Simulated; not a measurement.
# Simulated STM of Ir(211), part 2 of 2

Aim: Tersoff-Hamann images and vacuum spectra of Ir(211).

Plane-wave DFT, PBE-D3(BJ), built-in PAW (the session's first sound run).

So far, work function, upper face (eV): step 2 (relaxation, PBE D3(BJ)) 5.28; step 3 (band densities for the images, PBE D3(BJ)) 5.28; step 4 (another functional: hamiltonian.xc = "lda") 5.64.

### 5. Another functional: hamiltonian.xc = "rpbe"

This step: plane-wave DFT, RPBE, built-in PAW; Tersoff-Hamann images, but for the change named below.

The geometry is kept and the functional is RPBE; other changes against the main runs: but for the change named below files and no dispersion term, which doesn't act on the electrons.

The input, input.yaml:

```yaml
crystal:
  lattice:
    - [2.71529004, 0.0, 0.0]
    - [0.0, 6.6510751, 0.0]
    - [0.0, 0.0, 25.6222038946]
  atoms:
    - { symbol: Ir, position: [0.5, 0.0, 0.3317435157] }
    - { symbol: Ir, position: [0.0, 0.66666667, 0.3623356038] }
    - { symbol: Ir, position: [0.5, 0.33333333, 0.3929276918] }
    - { symbol: Ir, position: [0.0, 0.0, 0.4235197799] }
    - { symbol: Ir, position: [0.5, 0.6621602719, 0.4536686751] }
    - { symbol: Ir, position: [0.0, 0.3289991364, 0.4843520939] }
    - { symbol: Ir, position: [0.5, -0.00043648, 0.5151358673] }
    - { symbol: Ir, position: [0.0, 0.668121397, 0.5435693725] }
    - { symbol: Ir, position: [0.5, 0.3291112517, 0.5747933119] }
    - { symbol: Ir, position: [0.0, -0.003784866, 0.6096071779] }
    - { symbol: Ir, position: [0.5, 0.6650615944, 0.6344654177] }
    - { symbol: Ir, position: [0.0, 0.3414816946, 0.6626750796] }
kpoints:
  mp_grid: { grid: [22, 10, 1] }
hamiltonian:
  xc: rpbe
scf:
  occupations: { method: fermi_dirac, width: 0.05 }
  convergence: { dr2_threshold: 1.0e-09 }
  n_extra_bands: 25
efield:
  axis: 3
  dipole_correction: true
  ramp_position: 0.97
  ramp_width: 0.06
output:
  band_densities: [{ e_range: [-0.5, 0] }, { e_range: [0, 0.5] }]
  write_potential: true
  write_density: true
  volumetric_format: npy
```

On the command line:

```console
> dft run input.yaml --threads 4 --pin off --max-ram 6144MiB --backend cpu --events-out ev --progress --plain --runs-dir out
```

Wall time 2.5 min (4 threads of AMD EPYC 7R13 (Zen 3), shared host); peak memory 4.4 GiB; 9.8 min of CPU time.

This step gave:

| Item | Value |
| --- | --- |
| energy at zero smearing | -143379.2873 eV |
| work function, upper face | 5.128 eV |
| dipole along the normal | -0.001746 e·Å |
| decay constant at -0.5 V | 1.248 Å⁻¹ |
| decay constant at +0.5 V | 1.201 Å⁻¹ |

Tip height over the top atom over a1 and a2. Constant current at the density 4.105e-04 e/Å^3, sample bias +0.5 V.

Ten even steps from '_' (1.56 Å) to '@' (2.92 Å):
```
............__________________..........
________________________________________
______________..............____________
______........::::::::::::::........____
........::::::::::------::::::::::......
..::::::::::------------------::::::::::
::::::------------------------------::::
--------------==============------------
========================================
++++++++++++++++++++++++++++++++++++++++
######******************************####
%%%%%%%%##########################%%%%%%
@@@@@@%%%%%%%%%%%%%%%%%%%%%%%%%%%%%%@@@@
@@@@@@@@@@@@@@%%%%%%%%%%%%%%@@@@@@@@@@@@
@@@@@@@@@@@@@@@@@@@@@@@@@@@@@@@@@@@@@@@@
@@@@@@@@@@@@@@@@@@@@@@@@@@@@@@@@@@@@@@@@
@@@@@@@@@@@@@@@@@@@@@@@@@@@@@@@@@@@@@@@@
@@@@@@@@@@@@%%%%%%%%%%%%%%%%%%@@@@@@@@@@
%%%%%%%%%%%%%%%%%%######%%%%%%%%%%%%%%%%
################**********##############
********++++++++++++++++++++++++++******
============------------------==========
::::::::::......................::::::::
```
Columns: a1 from 0 to 0.95; rows upwards: a2 from 0 to 0.978.

The work function comes to 5.13 eV, -0.15 eV from the first level.

### 6. Varying the input

This step: plane-wave DFT, PBE-D3(BJ), built-in PAW; Tersoff-Hamann images.

A run with a changed input: it repeats the earlier run that gave the images with kpoints.mp_grid.grid from [22, 10, 1] to [6, 3, 1]; its output block differs too.

input.yaml, as its differences from that of step 5:

```diff
@@ -19,5 +19,6 @@
 kpoints:
-  mp_grid: { grid: [22, 10, 1] }
+  mp_grid: { grid: [6, 3, 1] }
 hamiltonian:
-  xc: rpbe
+  xc: pbe
+  dispersion: d3bj
 scf:
```

The job ended after 22 s (4 threads; peak memory 1.5 GiB; 79 s of CPU time).

```tsv
quantity	this run	earlier run	difference
work function, upper face (eV)	5.292	5.282	0.010
dipole along the normal (e·Å)	-0.001703	-0.001699	-3.8e-6
decay constant at -0.5 V (Å⁻¹)	1.300	1.272	0.027
decay constant at +0.5 V (Å⁻¹)	1.205	1.226	-0.021
corrugation at +0.5 V, setpoint from 2.5 Å (Å)	1.339	1.321	0.018
```

What moves beyond 0.01 in its unit (for the dipole 0.5 % and 5e-5 e·Å, for corrugations under 0.1 Å a tenth of their size): decay constant at -0.5 V (+0.0274 Å⁻¹), decay constant at +0.5 V (-0.0214 Å⁻¹), corrugation at +0.5 V, setpoint from 2.5 Å (+0.0177 Å) and work function, upper face (+0.0103 eV).

The change shows in the results, which are not taken further.

### 7. The same run with other settings: accuracy = "high"

Another changed input: it repeats the earlier run that gave the images with accuracy to high; its output block differs too.

input.yaml, as its differences from that of step 6:

```diff
@@ -19,3 +19,3 @@
 kpoints:
-  mp_grid: { grid: [6, 3, 1] }
+  mp_grid: { grid: [22, 10, 1] }
 hamiltonian:
@@ -37 +37,2 @@
   volumetric_format: npy
+accuracy: high
```

It took 2.8 min on 4 threads; peak memory 4.4 GiB; 11 min of CPU time.

This step gave:

```yaml
energy_at_zero_smearing: -143224.0150 eV
work_function_upper_face: 5.282 eV
dipole_along_the_normal: -0.001693 e·Å
decay_constant_at_minus_0p5_v: 1.273 Å⁻¹
decay_constant_at_plus_0p5_v: 1.227 Å⁻¹
```

Tip height over the top atom over a1 and a2. Constant current at the density 4.017e-04 e/Å^3, sample bias +0.5 V.

Ten even steps from '_' (1.59 Å) to '@' (2.90 Å):
```
________________________________________________
________________________________________________
________________..................______________
__________............::::::............________
............::::::::::::::::::::::::::..........
........::::::::::--------------::::::::::......
::::::::::::--------------------------::::::::::
::::::--------------------------------------::::
----------------==================--------------
================================================
++++++++++++++++==================++++++++++++++
**************++++++++++++++++++++++************
##############**********************############
%%%%%%%%%%%%##########################%%%%%%%%%%
@@@@@@%%%%%%%%%%%%%%%%%%%%%%%%%%%%%%%%%%%%%%@@@@
@@@@@@@@@@@@@@@@%%%%%%%%%%%%%%%%%%@@@@@@@@@@@@@@
@@@@@@@@@@@@@@@@@@@@@@@@@@@@@@@@@@@@@@@@@@@@@@@@
@@@@@@@@@@@@@@@@@@@@@@@@@@@@@@@@@@@@@@@@@@@@@@@@
@@@@@@@@@@@@@@@@@@@@@@@@@@@@@@@@@@@@@@@@@@@@@@@@
@@@@@@@@@@@@@@@@@@@@@@@@@@@@@@@@@@@@@@@@@@@@@@@@
@@@@@@@@@@@@@@%%%%%%%%%%%%%%%%%%%%%%@@@@@@@@@@@@
%%%%%%%%%%%%%%%%%%%%%%%%%%%%%%%%%%%%%%%%%%%%%%%%
################################################
************************************************
++++++++++++++++==================++++++++++++++
======--------------------------------------====
::::::::::::..........................::::::::::
```
Columns: a1 from 0 to 0.958; rows upwards: a2 from 0 to 0.963.

```tsv
quantity	this run	earlier run	difference
work function, upper face (eV)	5.282	5.282	-5.2e-5
dipole along the normal (e·Å)	-0.001693	-0.001699	5.8e-6
decay constant at -0.5 V (Å⁻¹)	1.273	1.272	2.7e-4
decay constant at +0.5 V (Å⁻¹)	1.227	1.226	2.5e-4
corrugation at +0.5 V, setpoint from 2.5 Å (Å)	1.322	1.321	0.0014
```

Nothing in the table moves by 0.01 in its unit (for the dipole 0.5 % and 5e-5 e·Å).

### 8. Outcome

```json
{
  "work function": "5.28 eV",
  "filled states, sample bias -0.1 V, setpoint the mean density at 2.5 Å": "corrugation 1.3 Å, highest over Ir",
  "filled states, sample bias -0.1 V, setpoint the mean density at 4 Å": "corrugation 0.89 Å, highest over Ir",
  "filled states, sample bias -0.5 V, setpoint the mean density at 4 Å": "corrugation 0.90 Å, highest over Ir",
  "filled states, sample bias -1 V, setpoint the mean density at 2.5 Å": "corrugation 1.3 Å, highest over Ir",
  "filled states, sample bias -1 V, setpoint the mean density at 4 Å": "corrugation 0.86 Å, highest over Ir",
  "empty states, sample bias +0.1 V, setpoint the mean density at 2.5 Å": "corrugation 1.3 Å, highest over Ir",
  "empty states, sample bias +0.1 V, setpoint the mean density at 4 Å": "corrugation 0.93 Å, highest over Ir",
  "empty states, sample bias +0.5 V, setpoint the mean density at 2.5 Å": "corrugation 1.3 Å, highest over Ir",
  "empty states, sample bias +0.5 V, setpoint the mean density at 4 Å": "corrugation 0.92 Å, highest over Ir",
  "empty states, sample bias +1 V, setpoint the mean density at 4 Å": "corrugation 0.97 Å, highest over Ir"
}
```

**Reading.** The bright spots lie over Ir in the filled states and over Ir in the empty states, with corrugations from 0.86 to 1.3 Å. Between 3 and 5 Å the density falls as exp(−2κz) with κ from 1.18 to 1.29 Å⁻¹, so the current drops by a factor of 11 to 13 per ångström. On this stepped face the corrugation is mostly the profile of the step. Windows of 0.1 eV or less hold few states of the mesh, so their images are sensitive to sampling. The Tersoff-Hamann model takes an s-wave tip and leaves out forces between tip and sample. Images nearer than 3 Å are at the edge of what it can describe. The in-plane cell was held at the value typed in, not relaxed. Spin-orbit coupling is left out, which matters for the bands of elements this heavy.

[Logs are printed without paths, hosts, clocks, repeated set-up lines and the standing remarks that a program may print on its own settings, such as how far it seeks lower states.]

[Hosts, paths, dates, database ids (printed as entryN), source tags and the programs' standing remarks are cut or masked in the printed files.]
